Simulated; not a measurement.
# Pt(100) / 2 × (2 Ir(100), 2 Pt(100)) / Pt(100): do interface resistances add?

Do coherent reflections add up in Pt(100) / 2 × (2 Ir(100), 2 Pt(100)) / Pt(100)?

Main program and level: unnamed code; plane-wave DFT, PBE, PAW files; ballistic transport by layer matching (Landauer), zero bias; PAW set soft_1, in the first sound run; inputs show where later runs differ.

Most raw output is cut from this account.

**1. Set-up**

The cell holds 14 atoms: 10 Pt and 4 Ir. Cell: a = 2.773 Å, b = 2.773 Å, c = 26.969 Å, α = 90.0°, β = 90.0°, γ = 90.0°. It derives from Pt and Ir. Regions: lead, 8 atoms (8 Pt); films, 6 atoms (4 Ir and 2 Pt). The structure is stacked along c, and the current runs across the ab planes.

**2. With 2 films**

The film is laid into the lead at the lead's in-plane lattice, and the cell closes on the lead's own image. The mesh across the current, 26×26, is finer than the density's, because channels open and close sharply across the zone. Energies from -1 to 1 eV in steps of 0.036 eV cover the slope of the Fermi function at 300 K, so the program can form a conductance.

input.yaml reads:

```yaml
crystal:
  lattice:
    - [2.7731313745, 0.0, 0.0]
    - [0.0, 2.7731313745, 0.0]
    - [0.0, 0.0, 26.9685149686]
  atoms:
    - { symbol: Pt, position: [0.0, 0.0, 0.0363553574] }
    - { symbol: Pt, position: [0.5, 0.5, 0.1090660722] }
    - { symbol: Pt, position: [0.0, 0.0, 0.181776787] }
    - { symbol: Pt, position: [0.5, 0.5, 0.2544875017] }
    - { symbol: Ir, position: [0.0, 0.0, 0.3249544657] }
    - { symbol: Ir, position: [0.5, 0.5, 0.3931776787] }
    - { symbol: Pt, position: [0.0, 0.0, 0.4636446426] }
    - { symbol: Pt, position: [0.5, 0.5, 0.5363553574] }
    - { symbol: Ir, position: [0.0, 0.0, 0.6068223213] }
    - { symbol: Ir, position: [0.5, 0.5, 0.6750455343] }
    - { symbol: Pt, position: [0.0, 0.0, 0.7455124983] }
    - { symbol: Pt, position: [0.5, 0.5, 0.818223213] }
    - { symbol: Pt, position: [0.0, 0.0, 0.8909339278] }
    - { symbol: Pt, position: [0.5, 0.5, 0.9636446426] }
kpoints:
  mp_grid: { grid: [13, 13, 1] }
hamiltonian:
  xc: pbe
  pseudopotentials: { kind: paw, paw: { folder: soft_1 } }
scf:
  occupations: { method: fermi_dirac, width: 0.1 }
output:
  transmission: { leads: [[0, 1]], kmesh: [26, 26], e_range: [-1.0, 1.0], de: 0.036 }
  write_potential: true
  write_density: true
  volumetric_format: npy
  elf: true
```

Launch:

```sh
$ dft run input.yaml --threads 4 --pin off --max-ram 8192MiB --backend cpu --events-out ev --progress --plain --runs-dir out
```

The job ended after 2.1 min (4 threads of Intel Xeon 6975P-C (Granite Rapids), shared host; peak memory 1.3 GiB; 7.6 min of CPU time).

This step gave:

- free energy: -172994.3076 eV
- energy at zero smearing: -172993.9928 eV
- Fermi energy: 24.11 eV
- cell area: 7.690 Å²
- step of the lead's potential: 21 meV
- ballistic conductance of the lead: 2.15e15 S/m²
- estimated errors of the lead's conductance: 0, 5.1, 2.9 % (band edges, k-mesh, distance from neutral)
- lead conductance per cell: 2.138 G₀
- conductance of the junction: 9.31e14 S/m²
- junction conductance per cell: 0.9245 G₀
- estimated errors of the junction's conductance: 0.6, 0.4, 6.9, 16, 1.5 % (energy step, band edges, k-mesh, leads' steps, distance from neutral)
- area resistance that the stack adds (contact term taken off, spin by spin): 0.6093 fΩ m²

Per spin. The transmission, zone mean by energy, zero at the Fermi level:

energy (eV), transmission, zone mean and a bar from the least value:
```
   -1.000       1.26 ##############################
   -0.892       1.22 ############################
   -0.820       1.20 ###########################
   -0.712       1.14 ########################
   -0.640       1.14 ########################
   -0.532       1.12 ########################
   -0.424       1.09 ######################
   -0.352       1.14 #########################
   -0.316       1.15 #########################
   -0.244       1.13 ########################
   -0.136       0.98 #################
   -0.064       0.95 ################
    0.008       0.93 ###############
    0.044       0.87 ############
    0.116       0.76 #######
    0.224       0.67 ###
    0.332       0.61 #
    0.404       0.60 
    0.512       0.62 #
    0.620       0.70 ####
    0.692       0.72 ######
    0.800       0.72 #####
    0.872       0.74 ######
    0.980       0.77 ########
```

Per spin. Open channels, zone mean, lead against energy, zero at the Fermi level:

energy (eV), open channels, zone mean, lead and a bar from the least value:
```
   -1.000       1.95 #####################
   -0.928       1.98 ######################
   -0.856       2.02 ######################
   -0.784       1.99 ######################
   -0.712       1.93 #####################
   -0.676       1.96 #####################
   -0.604       2.02 ######################
   -0.532       2.09 ########################
   -0.460       2.15 #########################
   -0.388       2.25 ###########################
   -0.316       2.36 #############################
   -0.244       2.41 ##############################
   -0.172       2.37 #############################
   -0.100       2.40 ##############################
   -0.028       2.30 ############################
    0.008       2.11 ########################
    0.080       1.72 #################
    0.152       1.47 ############
    0.224       1.27 ########
    0.296       1.13 #####
    0.368       1.11 #####
    0.440       1.03 ###
    0.512       0.85 
    0.584       0.89 #
    0.656       0.89 #
    0.692       0.88 
    0.764       0.86 
    0.836       0.86 
    0.908       0.86 
    0.980       0.86
```

Transmission over k1 and k2. At 0.0080 eV from the Fermi level.

Ten even steps from '0' (0.00) to '9' (2.06):
```
43303579821004001289753033
03235683100047400013865323
00305897333434343337985030
03555555442110112445555553
25685555540144410455555865
37895555554245424555555987
79375555556655566555555739
98134555556766676555554318
62034455556866686555544302
31032046665555555666402301
10041126785144415876211400
00431445665416145665441340
04740455665466645665540474
00431445665416145665441340
10041126785144415876211400
31032046665555555666402301
62034455556866686555544302
98134555556766676555554318
79375555556655566555555739
37895555554245424555555987
25685555540144410455555865
03555555442110112445555553
00305897333434343337985030
03235683100047400013865323
43303579821004001289753033
74000237963100013697320004
```
Columns: k1 (b1) from -0.5 to 0.462; rows upwards: k2 (b2) from -0.5 to 0.462.

Open channels over k1 and k2. At 0.0080 eV from the Fermi level.

Values, 12 rows by 16 columns, each cell a mean:
```
0.92 1.16 2.28 3.07 3.11 2.07 1.08 1.08 2.88 1.08 1.08 2.80 3.23 2.92 1.66 1.01
1.66 2.58 2.00 2.00 2.24 1.79 1.41 2.14 3.09 1.67 1.47 2.08 2.12 2.00 2.23 2.29
3.88 2.90 2.11 2.00 2.00 2.00 1.63 2.32 3.00 1.71 1.86 2.00 2.00 2.00 2.32 3.34
3.76 1.98 1.94 1.98 2.00 2.00 2.00 2.14 2.23 2.05 2.00 2.00 2.00 1.86 1.95 2.62
3.23 0.77 1.46 1.28 1.88 2.00 2.00 2.00 2.00 2.00 2.00 2.00 1.70 1.08 1.38 1.23
2.09 2.62 2.88 2.85 2.83 2.00 2.00 2.28 2.75 2.11 2.00 2.28 2.87 2.85 2.88 2.30
2.31 1.12 1.96 1.95 2.28 2.00 2.00 2.00 2.28 2.00 2.00 2.14 2.14 1.92 1.74 1.02
3.35 1.03 1.54 1.70 2.00 2.00 2.00 2.00 2.00 2.00 2.00 2.00 1.97 1.40 1.48 1.54
4.00 2.67 2.21 2.00 2.00 2.00 1.95 2.34 2.69 2.02 2.00 2.00 2.00 2.00 2.34 3.32
3.33 2.90 2.00 2.00 2.00 1.86 1.25 2.23 3.00 1.50 1.48 1.98 2.00 2.00 2.23 3.14
0.51 1.93 2.38 2.38 2.40 1.57 1.08 1.74 3.20 1.33 1.08 2.07 2.41 2.38 2.35 1.38
1.70 0.70 1.47 3.53 3.87 3.35 2.77 1.73 2.31 2.38 2.77 3.76 3.86 3.04 0.66 1.11
```
Columns: k1 (b1) from -0.5 to 0.462; rows upwards: k2 (b2) from -0.5 to 0.462.

Electrostatic potential energy in the ca plane at fractional y = 0.000, with atoms of Pt and Ir within 0.2 Å of it. With pseudopotentials it is smooth inside the atoms' cores, unlike the true potential.

Ten even steps from '0' (-49 eV) to '9' (27 eV), each cell a mean:
```
72002799999610038999984001589999510038999983
85225899999842369999996324799999742369999996
98778999999987789999998778999999987789999998
99999999999999999999999999999999999999999999
99889999999998899999999888999999998899999999
96447999999864579999997545899999864579999997
73113799999620148999985102699999620148999984
61001699999510027999983000489999500027999983
```
Columns run along c (16.0 Å, from fractional 0.00 to 0.59 of the cell; values clipped at the 3rd and 97th percentile), rows up along a (2.8 Å). Atoms in or near the plane, at fractional coordinates: Pt at (0.04, 0.00), Pt at (0.18, 0.00), Ir at (0.32, 0.00), Pt at (0.46, 0.00).

ELF in the ca plane at fractional y = 0.000, with atoms of Pt and Ir within 0.2 Å of it. It is the smooth field of the valence electrons, not physical close to the nuclei.

Values, 5 rows by 16 columns, each cell a mean:
```
0.47 0.51 0.21 0.20 0.49 0.49 0.20 0.23 0.51 0.45 0.21 0.30 0.55 0.37 0.18 0.35
0.29 0.31 0.24 0.24 0.30 0.31 0.25 0.26 0.33 0.30 0.30 0.28 0.35 0.26 0.25 0.26
0.25 0.26 0.26 0.26 0.26 0.26 0.26 0.27 0.30 0.29 0.32 0.29 0.27 0.26 0.27 0.27
0.35 0.39 0.23 0.23 0.37 0.37 0.23 0.24 0.40 0.34 0.27 0.28 0.44 0.29 0.23 0.27
0.51 0.55 0.21 0.19 0.53 0.53 0.19 0.24 0.53 0.49 0.19 0.32 0.58 0.41 0.16 0.39
```
Columns run along c (16.0 Å, from fractional 0.00 to 0.59 of the cell), rows up along a (2.8 Å). Atoms in or near the plane, at fractional coordinates: Pt at (0.04, 0.00), Pt at (0.18, 0.00), Ir at (0.32, 0.00), Pt at (0.46, 0.00).

Valence density in the ca plane at fractional y = 0.000, with atoms of Pt and Ir within 0.2 Å of it. It is the smooth field of the valence electrons, not physical close to the nuclei.

Values in units of 1e0 e/Å³, 5 rows by 16 columns, each cell a mean:
```
4.0 5.3 0.3 0.3 4.5 4.7 0.3 0.3 5.0 3.3 0.2 0.8 7.0 1.8 0.2 1.2
0.8 1.0 0.3 0.3 0.9 0.9 0.3 0.3 1.0 0.7 0.3 0.4 1.3 0.5 0.3 0.4
0.4 0.4 0.3 0.3 0.4 0.4 0.3 0.3 0.4 0.4 0.4 0.3 0.4 0.3 0.3 0.3
1.6 2.1 0.3 0.3 1.8 1.9 0.3 0.3 2.1 1.4 0.3 0.5 2.8 0.8 0.3 0.6
5.1 6.7 0.3 0.3 5.8 6.0 0.3 0.4 6.4 4.2 0.2 1.0 8.9 2.4 0.2 1.6
```
Columns run along c (16.0 Å, from fractional 0.00 to 0.59 of the cell), rows up along a (2.8 Å). Atoms in or near the plane, at fractional coordinates: Pt at (0.04, 0.00), Pt at (0.18, 0.00), Ir at (0.32, 0.00), Pt at (0.46, 0.00).

The lead's potential steps by 21 meV from period to period, small in itself. The program estimates the junction's conductance to 6.9 % from the k-mesh, 1.5 % from the leads' distance from neutral and 16 % from their steps.

By hand: 1/G − 1/G_lead = 1/0.9315 − 1/2.154 = 0.609 fΩ m² with G in 10¹⁵ S/m².

**3. With 3 films, bilayers 3**

The stack now holds 3 films; the k-mesh follows the cell, and the energies span -0.27 to 0.27 eV.

System of this step: Pt(100) / 3 × (2 Ir(100), 2 Pt(100)) / Pt(100). The cell holds 18 atoms: 12 Pt and 6 Ir. Cell: a = 2.773 Å, b = 2.773 Å, c = 34.570 Å, α = 90.0°, β = 90.0°, γ = 90.0°. It derives from Pt and Ir. Regions: lead, 8 atoms (8 Pt); films, 10 atoms (6 Ir and 4 Pt). The structure is stacked along c, and the current runs across the ab planes.

input.yaml reads:

```yaml
crystal:
  lattice:
    - [2.7731313745, 0.0, 0.0]
    - [0.0, 2.7731313745, 0.0]
    - [0.0, 0.0, 34.5700724529]
  atoms:
    - { symbol: Pt, position: [0.0, 0.0, 0.0283612365] }
    - { symbol: Pt, position: [0.5, 0.5, 0.0850837094] }
    - { symbol: Pt, position: [0.0, 0.0, 0.1418061824] }
    - { symbol: Pt, position: [0.5, 0.5, 0.1985286554] }
    - { symbol: Ir, position: [0.0, 0.0, 0.2535007522] }
    - { symbol: Ir, position: [0.5, 0.5, 0.306722473] }
    - { symbol: Pt, position: [0.0, 0.0, 0.3616945698] }
    - { symbol: Pt, position: [0.5, 0.5, 0.4184170428] }
    - { symbol: Ir, position: [0.0, 0.0, 0.4733891396] }
    - { symbol: Ir, position: [0.5, 0.5, 0.5266108604] }
    - { symbol: Pt, position: [0.0, 0.0, 0.5815829572] }
    - { symbol: Pt, position: [0.5, 0.5, 0.6383054302] }
    - { symbol: Ir, position: [0.0, 0.0, 0.693277527] }
    - { symbol: Ir, position: [0.5, 0.5, 0.7464992478] }
    - { symbol: Pt, position: [0.0, 0.0, 0.8014713446] }
    - { symbol: Pt, position: [0.5, 0.5, 0.8581938176] }
    - { symbol: Pt, position: [0.0, 0.0, 0.9149162906] }
    - { symbol: Pt, position: [0.5, 0.5, 0.9716387635] }
kpoints:
  mp_grid: { grid: [13, 13, 1] }
hamiltonian:
  xc: pbe
  pseudopotentials: { kind: paw, paw: { folder: soft_1 } }
scf:
  occupations: { method: fermi_dirac, width: 0.1 }
output:
  transmission:
    leads: [[0, 1]]
    kmesh: [26, 26]
    e_range: [-0.27, 0.27]
    de: 0.036
  write_potential: true
  write_density: true
  volumetric_format: npy
```

Wall time 97 s (4 threads); peak memory 1.8 GiB.

This step gave:

```yaml
free_energy: -221917.2734 eV
energy_at_zero_smearing: -221916.8761 eV
fermi_energy: 24.23 eV
step_of_the_lead_s_potential: 22 meV
ballistic_conductance_of_the_lead: 2.16e15 S/m²
estimated_errors_of_the_lead_s_conductance: 0, 5.1, 2.5 % (band edges, k-mesh, distance from neutral)
lead_conductance_per_cell: 2.147 G₀
conductance_of_the_junction: 8.15e14 S/m²
junction_conductance_per_cell: 0.8089 G₀
estimated_errors_of_the_junction_s_conductance: 1.5, 0, 8.2, 730.8, 1.3 % (energy step, band edges, k-mesh, leads' steps, distance from neutral)
area_resistance_that_the_stack_adds_contact_term_taken_off_spin_by_spin: 0.7647 fΩ m²
```

Per spin. Table of transmission, zone mean by energy, zero at the Fermi level:

```tsv
energy (eV)	transmission, zone mean
-0.270	0.978
-0.234	0.947
-0.198	0.916
-0.162	0.889
-0.126	0.850
-0.090	0.858
-0.054	0.825
-0.018	0.832
0.018	0.805
0.054	0.753
0.090	0.683
0.126	0.671
0.162	0.674
0.198	0.616
0.234	0.599
0.270	0.591
```

The conductance of the junction is 8.2e14 S/m², 13 % under the 9.3e14 S/m² of the last finished run, no more than the error estimates, leads' steps apart, of 6.9 and 8.2 % together. The estimate from the leads' steps, 731 %, is larger still.

**4. With 4 films, bilayers 4**

The stack now holds 4 films; the k-mesh follows the cell, and the energies span -0.27 to 0.27 eV.

System of this step: Pt(100) / 4 × (2 Ir(100), 2 Pt(100)) / Pt(100). The cell holds 22 atoms: 14 Pt and 8 Ir. Cell: a = 2.773 Å, b = 2.773 Å, c = 42.172 Å, α = 90.0°, β = 90.0°, γ = 90.0°. It derives from Pt and Ir. Regions: lead, 8 atoms (8 Pt); films, 14 atoms (8 Ir and 6 Pt). The structure is stacked along c, and the current runs across the ab planes.

input.yaml, the sections that differ from step 3:

```yaml
crystal:
  lattice:
    - [2.7731313745, 0.0, 0.0]
    - [0.0, 2.7731313745, 0.0]
    - [0.0, 0.0, 42.1716299373]
  atoms:
    - { symbol: Pt, position: [0.0, 0.0, 0.0232490421] }
    - { symbol: Pt, position: [0.5, 0.5, 0.0697471263] }
    - { symbol: Pt, position: [0.0, 0.0, 0.1162452105] }
    - { symbol: Pt, position: [0.5, 0.5, 0.1627432947] }
    - { symbol: Ir, position: [0.0, 0.0, 0.2078065131] }
    - { symbol: Ir, position: [0.5, 0.5, 0.2514348658] }
    - { symbol: Pt, position: [0.0, 0.0, 0.2964980842] }
    - { symbol: Pt, position: [0.5, 0.5, 0.3429961684] }
    - { symbol: Ir, position: [0.0, 0.0, 0.3880593868] }
    - { symbol: Ir, position: [0.5, 0.5, 0.4316877395] }
    - { symbol: Pt, position: [0.0, 0.0, 0.4767509579] }
    - { symbol: Pt, position: [0.5, 0.5, 0.5232490421] }
    - { symbol: Ir, position: [0.0, 0.0, 0.5683122605] }
    - { symbol: Ir, position: [0.5, 0.5, 0.6119406132] }
    - { symbol: Pt, position: [0.0, 0.0, 0.6570038316] }
    - { symbol: Pt, position: [0.5, 0.5, 0.7035019158] }
    - { symbol: Ir, position: [0.0, 0.0, 0.7485651342] }
    - { symbol: Ir, position: [0.5, 0.5, 0.7921934869] }
    - { symbol: Pt, position: [0.0, 0.0, 0.8372567053] }
    - { symbol: Pt, position: [0.5, 0.5, 0.8837547895] }
    - { symbol: Pt, position: [0.0, 0.0, 0.9302528737] }
    - { symbol: Pt, position: [0.5, 0.5, 0.9767509579] }
# kpoints, hamiltonian, scf, output: as in step 3
```

It took 2.2 min on 4 threads; peak memory 2.5 GiB.

This step gave:

| Item | Value |
| --- | --- |
| free energy | -270840.2441 eV |
| energy at zero smearing | -270839.7691 eV |
| Fermi energy | 24.31 eV |
| step of the lead's potential | 21.3 meV |
| estimated errors of the lead's conductance | 0, 5.1, 2.8 % (band edges, k-mesh, distance from neutral) |
| lead conductance per cell | 2.140 G₀ |
| conductance of the junction | 7.75e14 S/m² |
| junction conductance per cell | 0.7688 G₀ |
| estimated errors of the junction's conductance | 2.8, 0.1, 9.1, 118594, 0.8 % (energy step, band edges, k-mesh, leads' steps, distance from neutral) |
| area resistance that the stack adds (contact term taken off, spin by spin) | 0.8271 fΩ m² |

Per spin. The transmission, zone mean by energy, zero at the Fermi level:

```tsv
energy (eV)	transmission, zone mean
-0.270	0.921
-0.234	0.889
-0.198	0.830
-0.162	0.810
-0.126	0.762
-0.090	0.736
-0.054	0.795
-0.018	0.794
0.018	0.771
0.054	0.720
0.090	0.671
0.126	0.631
0.162	0.595
0.198	0.618
0.234	0.621
0.270	0.582
```

The conductance of the junction is 7.7e14 S/m², 5.0 % under the 8.2e14 S/m² of the last finished run, within the error estimates, leads' steps apart, of 8.2 and 9.1 %. The estimate from the leads' steps, 1.2e5 %, is larger still.

(Continued in part 2 of 2.)

[Logs are printed without paths, hosts, clocks, repeated set-up lines and the standing remarks that a program may print on its own settings, such as how far it seeks lower states.]

[Hosts, paths, dates, database ids (printed as entryN), source tags and the programs' standing remarks are cut or masked in the printed files.]
